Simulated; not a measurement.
# Au(111) / 3.5 Å vacuum / Pd(111) under bias, part 2 of 2

How does Au(111) / 3.5 Å vacuum / Pd(111) conduct as the bias rises, and where does the voltage fall?

unnamed code; plane-wave DFT, PBEsol, PAW files; density and current solved under bias between two reservoirs (Landauer), atoms on ideal sites; PAW set soft_1 (the session's first sound run).

So far. Step 2 (Under bias): The biased cycles converged, and the potential of a lead differs from one period to the next by at most 55 meV, more than the few hundredths of an eV wanted.

**4. The same junction, with changed settings: output.current_voltage.fermi_cutoff = 8**

The run is repeated with changed settings as a check of sensitivity.

This step: plane-wave DFT, PBEsol, PAW files; density and current solved under bias between two reservoirs (Landauer), atoms on ideal sites; changed: output.current_voltage.fermi_cutoff = 8; PAW set soft_1.

Contents of input.yaml:

```yaml
crystal:
  lattice:
    - [2.8837582304, 0.0, 0.0]
    - [-1.4418791152, 2.4974078859, 0.0]
    - [0.0, 0.0, 63.5190529282]
  atoms:
    - { symbol: Au, position: [0.0, 0.0, 0.1102031544] }
    - { symbol: Au, position: [0.3333333333, 0.6666666667, 0.1472720122] }
    - { symbol: Au, position: [0.6666666667, 0.3333333333, 0.1843408699] }
    - { symbol: Au, position: [0.0, 0.0, 0.2214097276] }
    - { symbol: Au, position: [0.3333333333, 0.6666666667, 0.2584785853] }
    - { symbol: Au, position: [0.6666666667, 0.3333333333, 0.295547443] }
    - { symbol: Au, position: [0.0, 0.0, 0.3326163007] }
    - { symbol: Au, position: [0.3333333333, 0.6666666667, 0.3696851585] }
    - { symbol: Au, position: [0.6666666667, 0.3333333333, 0.4067540162] }
    - { symbol: Au, position: [0.0, 0.0, 0.4438228739] }
    - { symbol: Au, position: [0.3333333333, 0.6666666667, 0.4808917316] }
    - { symbol: Pd, position: [0.0, 0.0, 0.5359933088] }
    - { symbol: Pd, position: [0.3333333333, 0.6666666667, 0.5681572667] }
    - { symbol: Pd, position: [0.6666666667, 0.3333333333, 0.6003212246] }
    - { symbol: Pd, position: [0.0, 0.0, 0.6324851825] }
    - { symbol: Pd, position: [0.3333333333, 0.6666666667, 0.6646491404] }
    - { symbol: Pd, position: [0.6666666667, 0.3333333333, 0.6968130983] }
    - { symbol: Pd, position: [0.0, 0.0, 0.7289770561] }
    - { symbol: Pd, position: [0.3333333333, 0.6666666667, 0.761141014] }
    - { symbol: Pd, position: [0.6666666667, 0.3333333333, 0.7933049719] }
    - { symbol: Pd, position: [0.0, 0.0, 0.8254689298] }
    - { symbol: Pd, position: [0.3333333333, 0.6666666667, 0.8576328877] }
    - { symbol: Pd, position: [0.6666666667, 0.3333333333, 0.8897968456] }
kpoints:
  mp_grid: { grid: [8, 8, 1] }
hamiltonian:
  xc: pbesol
  pseudopotentials: { kind: paw, paw: { folder: soft_1 }, xc_functional: pbe }
scf:
  occupations: { method: fermi_dirac, width: 0.1 }
  max_iter: 80
output:
  current_voltage:
    leads: [[4, 5], [16, 17]]
    bias: [0.3, -0.3, 0.6, -0.6]
    kmesh: [18, 18]
    de: 0.036
    electrode_ends: [10, 11]
    fermi_cutoff: 8
  write_potential: true
  write_density: true
  volumetric_format: npy
```

Command:

```console
$ dft run input.yaml --threads 4 --pin off --max-ram 15360MiB --backend cpu --events-out ev --progress --plain --runs-dir out
```

Numbers of over 12 decimals in the logs are rounded to 6 here.

Log:

```text
[...]
Crystal: 23 atoms, lattice volume = 457.459 Å³
Basis set: ecut = 420 eV, 8961 PW (Γ)
Bands: 255, of which v1, the nominal top of the filled ones, is band 213 counted from 1 (212 counted from 0)
Symmetry: 6 space group operations
[...]
k-points: 10 of 64 (time reversal used)
[...]
SCF iter   1: F=—  HF=-225996.032601 eV  |F-HF|=—  |Δ(HF+E_count)|=         —  Δρ=1.41e-1  dr2=2.29e3  ethr=3.10e-3  ⟨swp⟩=5.7  Hψ=9251  notcnv=0  defer=92
[...]
SCF iter  13: F=-225974.687089 eV  HF=-225974.687089 eV  |F-HF|=6.45e-8  |Δ(HF+E_count)|=   1.34e-8  Δρ=2.34e-6  dr2=7.00e-8  ethr=2.35e-11  ⟨swp⟩=14.0  Hψ=11478  notcnv=0
SCF 1 converged in 13 iterations: F = -225974.687089 eV  dr2 = 7.00e-8
[...]
bias +0 V, iteration  1: dr2 2.30e-1 eV, mean Fermi level 14.8264 eV
bias +0 V, iteration  2: dr2 6.45e-3 eV, mean Fermi level 14.8248 eV
bias +0 V, iteration  3: dr2 3.53e-3 eV, mean Fermi level 14.8284 eV
bias +0 V, iteration  4: dr2 6.47e-4 eV, mean Fermi level 14.8273 eV
bias +0 V, iteration  5: dr2 1.23e-4 eV, mean Fermi level 14.8275 eV
bias +0 V, iteration  6: dr2 1.83e-5 eV, mean Fermi level 14.8277 eV
bias +0 V, iteration  7: dr2 2.76e-6 eV, mean Fermi level 14.8276 eV
bias +0 V, iteration  8: dr2 5.47e-7 eV, mean Fermi level 14.8276 eV
bias +0 V, iteration  9: dr2 7.41e-8 eV, mean Fermi level 14.8276 eV
bias +0.3 V, iteration  1: dr2 7.03e1 eV, mean Fermi level 14.9256 eV
bias +0.3 V, iteration  2: dr2 8.56e0 eV, mean Fermi level 14.8586 eV
bias +0.3 V, iteration  3: dr2 2.26e-3 eV, mean Fermi level 14.8338 eV
bias +0.3 V, iteration  4: dr2 6.30e-4 eV, mean Fermi level 14.8326 eV
bias +0.3 V, iteration  5: dr2 4.55e-5 eV, mean Fermi level 14.8332 eV
bias +0.3 V, iteration  6: dr2 1.34e-5 eV, mean Fermi level 14.8330 eV
bias +0.3 V, iteration  7: dr2 2.35e-6 eV, mean Fermi level 14.8330 eV
bias +0.3 V, iteration  8: dr2 1.52e-7 eV, mean Fermi level 14.8330 eV
bias +0.3 V, iteration  9: dr2 3.19e-8 eV, mean Fermi level 14.8330 eV
bias -0.3 V, iteration  1: dr2 1.60e-1 eV, mean Fermi level 14.8254 eV
bias -0.3 V, iteration  2: dr2 1.03e-2 eV, mean Fermi level 14.8196 eV
bias -0.3 V, iteration  3: dr2 3.33e-4 eV, mean Fermi level 14.8207 eV
bias -0.3 V, iteration  4: dr2 6.62e-5 eV, mean Fermi level 14.8202 eV
bias -0.3 V, iteration  5: dr2 4.98e-6 eV, mean Fermi level 14.8206 eV
bias -0.3 V, iteration  6: dr2 1.86e-6 eV, mean Fermi level 14.8205 eV
bias -0.3 V, iteration  7: dr2 5.98e-7 eV, mean Fermi level 14.8205 eV
bias -0.3 V, iteration  8: dr2 6.21e-8 eV, mean Fermi level 14.8205 eV
bias +0.6 V, iteration  1: dr2 1.14e0 eV, mean Fermi level 14.8451 eV
bias +0.6 V, iteration  2: dr2 9.62e-2 eV, mean Fermi level 14.8397 eV
bias +0.6 V, iteration  3: dr2 8.35e-3 eV, mean Fermi level 14.8363 eV
bias +0.6 V, iteration  4: dr2 1.53e-4 eV, mean Fermi level 14.8363 eV
bias +0.6 V, iteration  5: dr2 1.09e-4 eV, mean Fermi level 14.8379 eV
bias +0.6 V, iteration  6: dr2 1.03e-5 eV, mean Fermi level 14.8371 eV
bias +0.6 V, iteration  7: dr2 9.40e-7 eV, mean Fermi level 14.8370 eV
bias +0.6 V, iteration  8: dr2 5.63e-7 eV, mean Fermi level 14.8370 eV
bias +0.6 V, iteration  9: dr2 9.68e-8 eV, mean Fermi level 14.8370 eV
bias -0.6 V, iteration  1: dr2 1.92e0 eV, mean Fermi level 14.8280 eV
bias -0.6 V, iteration  2: dr2 2.33e-1 eV, mean Fermi level 14.8122 eV
bias -0.6 V, iteration  3: dr2 1.79e-2 eV, mean Fermi level 14.8141 eV
bias -0.6 V, iteration  4: dr2 3.43e-3 eV, mean Fermi level 14.8131 eV
bias -0.6 V, iteration  5: dr2 2.30e-4 eV, mean Fermi level 14.8142 eV
bias -0.6 V, iteration  6: dr2 1.76e-5 eV, mean Fermi level 14.8139 eV
bias -0.6 V, iteration  7: dr2 6.75e-6 eV, mean Fermi level 14.8139 eV
bias -0.6 V, iteration  8: dr2 8.06e-7 eV, mean Fermi level 14.8139 eV
bias -0.6 V, iteration  9: dr2 9.98e-8 eV, mean Fermi level 14.8139 eV
transmission: 112 of 1110 steps passed
transmission: 224 of 1110 steps passed
[...]
transmission: 1110 of 1110 steps passed
[...]
SCF converged after 13 iterations
Free energy (F): -225974.687089 eV
[...]
Internal energy: -225973.852281 eV  (E = F + TS)
E sigma→0 (E₀):  -225974.269685 eV
Entropy (-TS):   -0.834808 eV (-36.296 meV/atom)
Fermi energy:    14.820118 eV
[...]
--- Band table (eV; the first three rows and the last of 10) ---
  k-point 0: bands = [... 209 lower, 13.6768, 13.6768, 13.6901, 13.6901, 13.7712, 13.7712, 13.8739, 13.9989, ... 38 higher]
  k-point 1: bands = [... 209 lower, 13.7242, 13.7479, 13.7867, 13.8471, 13.8583, 13.8722, 13.9716, 14.0666, ... 38 higher]
  k-point 2: bands = [... 209 lower, 13.9048, 13.9887, 14.1112, 14.1263, 14.1768, 14.2341, 14.3079, 14.5043, ... 38 higher]
  k-point 9: bands = [... 209 lower, 16.8859, 16.9215, 17.1640, 17.2365, 17.5796, 17.6687, 18.0364, 18.1612, ... 38 higher]
--- Current–voltage curve ---
[...]
electrodes : end at 30.55 and 34.05 Å
  density    : 280 bands, filled at a thermal energy of 1.000e-1 eV; current at 300 K
[...]
-0.3    -1.0030e-5          -1.0387e-5           -1.0031e-5      7.5980e-10     -0.225          -4.11e-3           52.9   8
[...]
-0.6    -2.0688e-5          -2.0654e-5           -2.0699e-5       4.4145e-8     -0.449          -7.45e-3           54.7   9
  At 0 V the conductance is 3.0883e-5 S, 4.2881e14 S/m².
```

Wall time 7.5 min (4 threads of Intel Xeon Platinum 8488C (Sapphire Rapids), shared host); peak memory 3.2 GiB; 27 min of CPU time.

This step gave:

- conductance at 0 V per cell: 0.3986 G₀

Cell area 7.202 Å². Table of current through one cell, I by bias:

| bias (V) | current through one cell, I (μA) |
| --- | --- |
| -0.600 | -20.7 |
| -0.300 | -10.0 |
| 0.000 | 0 |
| 0.300 | 8.54 |
| 0.600 | 16.4 |

Curves for up to five of the biases; the window between the two Fermi levels is ±V/2. Table of transmission per spin, zone mean by energy, zero at the mean Fermi level; read off at these points:

| energy (eV) | 0 V | 0.3 V | -0.3 V | 0.6 V | -0.6 V |
| --- | --- | --- | --- | --- | --- |
| -0.540 | - | - | - | 0.421 | 0.413 |
| -0.468 | - | - | - | 0.423 | 0.427 |
| -0.396 | - | - | - | 0.425 | 0.481 |
| -0.324 | - | 0.421 | 0.493 | 0.392 | 0.429 |
| -0.216 | 0.439 | 0.398 | 0.500 | 0.373 | 0.471 |
| -0.144 | 0.443 | 0.389 | 0.459 | 0.364 | 0.481 |
| -0.072 | 0.411 | 0.382 | 0.450 | 0.334 | 0.490 |
| 0.000 | 0.396 | 0.372 | 0.449 | 0.342 | 0.457 |
| 0.072 | 0.385 | 0.343 | 0.409 | 0.343 | 0.441 |
| 0.144 | 0.373 | 0.345 | 0.390 | 0.343 | 0.427 |
| 0.216 | 0.340 | 0.344 | 0.369 | 0.346 | 0.391 |
| 0.324 | - | 0.341 | 0.338 | 0.350 | 0.361 |
| 0.396 | - | - | - | 0.354 | 0.347 |
| 0.468 | - | - | - | 0.354 | 0.320 |
| 0.540 | - | - | - | 0.349 | 0.322 |

Open channels of the leads at 0 V, zone mean against energy, zero at the Fermi level:

| energy (eV) | channels left | channels right |
| --- | --- | --- |
| -0.216 | 0.806 | 2.22 |
| -0.180 | 0.806 | 2.35 |
| -0.144 | 0.806 | 2.33 |
| -0.108 | 0.806 | 2.28 |
| -0.072 | 0.806 | 1.98 |
| -0.036 | 0.806 | 1.85 |
| 0.000 | 0.806 | 1.78 |
| 0.036 | 0.806 | 1.74 |
| 0.072 | 0.806 | 1.59 |
| 0.108 | 0.806 | 1.54 |
| 0.144 | 0.806 | 1.56 |
| 0.180 | 0.806 | 1.52 |
| 0.216 | 0.806 | 1.31 |

The Hartree potential energy less that at 0 V, planar mean by z:

| z (Å) | 0.3 V (eV) | -0.3 V (eV) | 0.6 V (eV) | -0.6 V (eV) |
| --- | --- | --- | --- | --- |
| 5 | 0.135 | -0.138 | 0.265 | -0.277 |
| 10 | 0.150 | -0.150 | 0.298 | -0.300 |
| 15 | 0.133 | -0.132 | 0.265 | -0.262 |
| 20 | 0.114 | -0.106 | 0.236 | -0.212 |
| 25 | 0.111 | -0.104 | 0.234 | -0.210 |
| 30 | 0.0923 | -0.0783 | 0.201 | -0.150 |
| 35 | -0.117 | 0.109 | -0.242 | 0.211 |
| 40 | -0.131 | 0.123 | -0.269 | 0.245 |
| 45 | -0.129 | 0.122 | -0.261 | 0.241 |
| 50 | -0.140 | 0.138 | -0.282 | 0.275 |
| 55 | -0.144 | 0.143 | -0.289 | 0.287 |
| 60 | -0.0918 | 0.0892 | -0.188 | 0.181 |

The conductance at 0 V is unchanged within 0.05 %.

**5. Outcome**

```
conductance at 0 V        : 4.3e14 S/m²
current density at -0.6 V : -2.87e14 A/m²
current density at -0.3 V : -1.39e14 A/m²
current density at 0.3 V  : 1.19e14 A/m²
current density at 0.6 V  : 2.28e14 A/m²
voltage drop at 0.6 V     : 0.503 V
```

The junction passes 2.3e14 A/m² at 0.6 V and has a conductance of 4.3e14 S/m² at 0 V. With 0.40 G0 per surface cell the junction lies between tunnelling and contact. 83.9 % of the bias falls between the cuts in the two leads at 0.6 V, the rest at the reservoirs. From 0.3 to 0.6 V in size, I/V changes by a factor of 0.96 on the positive branch (near linear) and 1.0 on the negative one (near linear). At ±0.6 V the current is 1.3 times larger when the upper lead has the higher Fermi level, and the half mesh gives the same sense (1.2). The leads' potential fails to repeat by up to 55 meV, more than the few hundredths of an eV wanted. On every other k-point the current differs by up to 3.6 % (at -0.3 V), a sign, though no proof, that the mesh serves. Spin-orbit coupling is left out, which matters for Au. Pd(111) is stretched by 4.8 % in plane to fit Au(111), at its own atomic volume.

[Logs are printed without paths, hosts, clocks, repeated set-up lines and the standing remarks that a program may print on its own settings, such as how far it seeks lower states.]

[Hosts, paths, dates, database ids (printed as entryN), source tags and the programs' standing remarks are cut or masked in the printed files.]
